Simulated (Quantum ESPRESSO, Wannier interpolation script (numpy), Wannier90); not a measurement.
# Berry curvature and Hall response of 1T FeS2 monolayer, part 2 of 3

Wanted: a Wannier model of 1T FeS2 monolayer with spin–orbit coupling, checked against the run, and its Hall response.

Quantum ESPRESSO and Wannier90; PBE, plane waves, spinors with spin–orbit coupling; Wannier interpolation.

So far. Step 3 (Relaxation): Over 8 geometries the lattice constant goes from 3.195 to 3.187 Å and the thickness between the outer atoms from 2.67 to 2.67 Å; the total force ends at 0.0042 eV/Å. Step 4 (Self-consistent run): The run ends ferromagnetic, in the typed pattern.

### Step 8. Wannier90

Level of this step: PBE plane-wave DFT on spinors with spin-orbit coupling, PseudoDojo norm-conserving fully relativistic potentials; Wannier functions (Wannier90).

The subspace is chosen for smoothness across the zone with the frozen states kept; with no localisation steps the functions are the projections of the trial orbitals on that subspace.

Contents of w.win:

```
num_wann = 28
num_bands = 94
exclude_bands = 1-8
dis_win_max = 22.56
dis_froz_max = 2.83
dis_num_iter = 40
dis_conv_tol = 1e-7
dis_mix_ratio = 0.8
num_iter = 0
conv_tol = 1e-6
conv_window = 4
num_print_cycles = 50
guiding_centres = true
spinors = true
spn_formatted = true
write_u_matrices = true
begin projections
f=0.000000,-0.000000,0.500000:s;d
f=0.333333,0.666667,0.584874:s;p
f=0.666667,0.333333,0.415126:s;p
end projections
begin unit_cell_cart
ang
 3.18667566 0.00000000 0.00000000
 -1.59333783 2.75974207 0.00000000
 0.00000000 0.00000000 15.74000000
end unit_cell_cart
begin atoms_frac
Fe 0.00000000 -0.00000000 0.50000000
S 0.33333333 0.66666667 0.58487405
S 0.66666667 0.33333333 0.41512595
end atoms_frac
mp_grid = 5 5 1
begin kpoints
 0.0000000000 0.0000000000 0.0000000000
 0.0000000000 0.2000000000 0.0000000000
 0.0000000000 0.4000000000 0.0000000000
 ... (the rest of the uniform mesh)
end kpoints
```

Launch:

```bash
$ OMP_NUM_THREADS=1 mpirun -n 4 wannier90.x w > wannier90.out
```

The log of the run:

```text
[excerpt: banners, tables of k-points and intermediate centres left out]
                                    SYSTEM
                                    ------
                              Lattice Vectors (Ang)
                    a_1     3.186676   0.000000   0.000000
                    a_2    -1.593338   2.759742   0.000000
                    a_3     0.000000   0.000000  15.740000
                   Unit Cell Volume:     138.42390  (Ang^3)
                        Reciprocal-Space Vectors (Ang^-1)
                    b_1     1.971705   1.138365  -0.000000
                    b_2     0.000000   2.276729   0.000000
                    b_3     0.000000  -0.000000   0.399186
 *----------------------------------------------------------------------------*
 |   Site       Fractional Coordinate          Cartesian Coordinate (Ang)     |
 +----------------------------------------------------------------------------+
 | fe   1   0.00000   0.00000   0.50000   |    0.00000   0.00000   7.87000    |
 | s    1   0.33333   0.66667   0.58487   |   -0.00000   1.83983   9.20592    |
 | s    2   0.66667   0.33333   0.41513   |    1.59334   0.91991   6.53408    |
 *----------------------------------------------------------------------------*
                                ------------
[... cut ...]
  WF centre and spread   10  ( -0.000000,  0.000000,  7.870000 )     0.69086897
  WF centre and spread   11  ( -0.000000,  0.000000,  7.870000 )     0.58858545
  WF centre and spread   12  ( -0.000000,  0.000000,  7.870000 )     0.69086895
  WF centre and spread   13  ( -0.000015,  1.839837,  9.177340 )     1.07158473
  WF centre and spread   14  ( -0.000015,  1.839837,  9.177026 )     1.07691088
  WF centre and spread   15  ( -0.000000,  1.839828,  9.199379 )     1.59678973
  WF centre and spread   16  ( -0.000000,  1.839828,  9.211349 )     1.59556554
  WF centre and spread   17  (  0.000015,  1.840243,  9.160283 )     1.53278489
  WF centre and spread   18  (  0.000015,  1.836142,  9.167736 )     1.53267313
  WF centre and spread   19  ( -0.000000,  1.839389,  9.160282 )     1.53279810
  WF centre and spread   20  ( -0.000000,  1.843622,  9.167735 )     1.53268759
  WF centre and spread   21  (  1.593353,  0.919905,  6.562660 )     1.07158474
  WF centre and spread   22  (  1.593353,  0.919905,  6.562974 )     1.07691089
  WF centre and spread   23  (  1.593338,  0.919914,  6.540621 )     1.59678975
  WF centre and spread   24  (  1.593338,  0.919914,  6.528651 )     1.59556555
  WF centre and spread   25  (  1.593322,  0.919499,  6.579717 )     1.53278496
  WF centre and spread   26  (  1.593323,  0.923600,  6.572264 )     1.53267315
  WF centre and spread   27  (  1.593338,  0.920353,  6.579718 )     1.53279809
  WF centre and spread   28  (  1.593338,  0.916121,  6.572265 )     1.53268759
  Sum of centres and spreads ( 12.746703, 22.077936,220.360000 )    33.58014276
         Spreads (Ang^2)       Omega I      =    24.394902217
        ================       Omega D      =     0.038966861
                               Omega OD     =     9.146273713
    Final Spread (Ang^2)       Omega Total  =    33.580142790
 Writing checkpoint file w.chk... done
 *---------------------------------------------------------------------------*
 |                               PLOTTING                                    |
 *---------------------------------------------------------------------------*
 *===========================================================================*
 *===========================================================================*
 All done: wannier90 exiting
```

Wannier90's subspace iteration was stopped at its cap, which is common practice; the check of the interpolation is the first test of the model.

Read from the output:

* gauge-invariant spread: 24.39 Å²
* diagonal spread: 0.03897 Å²
* off-diagonal spread: 9.146 Å²
* total spread: 33.58 Å²

### Step 9. Check of the interpolation

Before any sum the model is held against the path.

Contents of w.win:

```
(the same file with)
geninterp = true
```

Launch:

```bash
$ OMP_NUM_THREADS=1 postw90.x w > geninterp.out
```

The log of the run:

```text
[excerpt: banners, tables of k-points and intermediate centres left out]
                                    SYSTEM
                                    ------
                              Lattice Vectors (Ang)
                    a_1     3.186676   0.000000   0.000000
                    a_2    -1.593338   2.759742   0.000000
                    a_3     0.000000   0.000000  15.740000
                   Unit Cell Volume:     138.42390  (Ang^3)
                        Reciprocal-Space Vectors (Ang^-1)
                    b_1     1.971705   1.138365  -0.000000
                    b_2     0.000000   2.276729   0.000000
                    b_3     0.000000  -0.000000   0.399186
 *----------------------------------------------------------------------------*
 |   Site       Fractional Coordinate          Cartesian Coordinate (Ang)     |
 +----------------------------------------------------------------------------+
 | fe   1   0.00000   0.00000   0.50000   |    0.00000   0.00000   7.87000    |
 | s    1   0.33333   0.66667   0.58487   |   -0.00000   1.83983   9.20592    |
 | s    2   0.66667   0.33333   0.41513   |    1.59334   0.91991   6.53408    |
 *----------------------------------------------------------------------------*
 *-------------------------------- POSTW90 -----------------------------------*
 |  Number of Wannier Functions               :                28             |
 |  Number of electrons per state             :                 1             |
 |  Scissor shift applied to conduction bands :             0.000             |
 |  Number of valence bands                   :       not defined             |
 |  Fermi energy (eV)                         :             0.000             |
 |  Output verbosity (1=low, 5=high)          :                 1             |
[... cut ...]
 *----------------------------------------------------------------------------*
 *----------------------------------------------------------------------------*
 *------------------------Generic Band Interpolation--------------------------*
 |  Compute Properties at given k-points      :                 T             |
 |  Calculate band gradients                  :                 F             |
 |  Write data into a single file             :                 T             |
 *----------------------------------------------------------------------------*
 *---------------------------------- K-MESH ----------------------------------*
 +----------------------------------------------------------------------------+
 |                    Distance to Nearest-Neighbour Shells                    |
 |                    ------------------------------------                    |
 |          Shell             Distance (Ang^-1)          Multiplicity         |
 |          -----             -----------------          ------------         |
 +----------------------------------------------------------------------------+
 | The b-vectors are chosen automatically                                     |
 | The following shells are used:                       1,  2                 |
 +----------------------------------------------------------------------------+
 |                        Shell   # Nearest-Neighbours                        |
 |                        -----   --------------------                        |
 |                          1               2                                 |
 |                          2               6                                 |
 +----------------------------------------------------------------------------+
 | Completeness relation is fully satisfied [Eq. (B1), PRB 56, 12847 (1997)]  |
 +----------------------------------------------------------------------------+
 |                  b_k Vectors (Ang^-1) and Weights (Ang^2)                  |
 |                  ----------------------------------------                  |
 |            No.         b_k(x)      b_k(y)      b_k(z)        w_b           |
 |            ---        --------------------------------     --------        |
 +----------------------------------------------------------------------------+
 |                           b_k Directions (Ang^-1)                          |
 |                           -----------------------                          |
 |            No.           x           y           z                         |
 |            ---        --------------------------------                     |
 +----------------------------------------------------------------------------+
 Reading restart information from file w.chk :
 written on   at 03:01:17 ... done
 *---------------------------------------------------------------------------*
 |                      Generic Band Interpolation routines                  |
 *---------------------------------------------------------------------------*
 |                                All done.                                  |
 *---------------------------------------------------------------------------*
 *===========================================================================*
 *===========================================================================*
 All done: postw90 exiting
```

Wannier model against the run's bands. The electronic bands at the labelled points (eV, zero at the Fermi level; # counts the bands kept):

```
  point    #13    #14    #15    #16    #17   #18   #19   #20
      Γ  -0.90  -0.17   0.13   0.21   0.22  0.30  2.12  2.15
halfway  -1.41  -1.06  -0.77  -0.48   0.45  0.51  0.70  1.51
      M  -1.86  -1.77  -1.66  -1.03  -0.05  0.35  1.50  1.74
halfway  -1.98  -1.75  -1.42  -0.34   0.09  0.32  0.89  1.37
      K  -2.10  -1.49  -1.44  -0.17   0.23  0.30  0.86  0.88
halfway  -1.44  -1.12  -0.77  -0.46   0.34  0.50  0.85  1.29
      Γ  -0.90  -0.17   0.13   0.21   0.22  0.30  2.12  2.15
```

The same for DFT:

```csv
point,#13,#14,#15,#16,#17,#18,#19,#20
Γ,-0.90,-0.17,0.13,0.21,0.22,0.30,2.12,2.15
M,-1.89,-1.79,-1.66,-1.03,-0.04,0.36,1.55,1.74
K,-2.10,-1.47,-1.43,-0.17,0.25,0.32,0.83,0.84
Γ,-0.90,-0.17,0.13,0.21,0.22,0.30,2.12,2.15
```

Numbers from this step:

```
miss along the path near the Fermi energy, r.m.s.  : 0.0132 eV
miss along the path near the Fermi energy, largest : 0.0578 eV
```

(Continued in part 3 of 3.)

[Logs and program files are shortened in this print: banners, set-up blocks, solver, clock and traceback lines can be left out without a mark of their own.]

[Logs are printed without paths, hosts, clocks, repeated set-up lines and the standing remarks that a program may print on its own settings, such as how far it seeks lower states.]

[Hosts, paths, dates, database ids (printed as entryN), source tags and the programs' standing remarks are cut or masked in the printed files.]

[Where a cell is said to come from a database of computed structures, the database is the Materials Project.]

[Lattice constants of own cells that a recipe calls measured were typed without a cited source.]

[This study's Quantum ESPRESSO runs used version 7.5.]
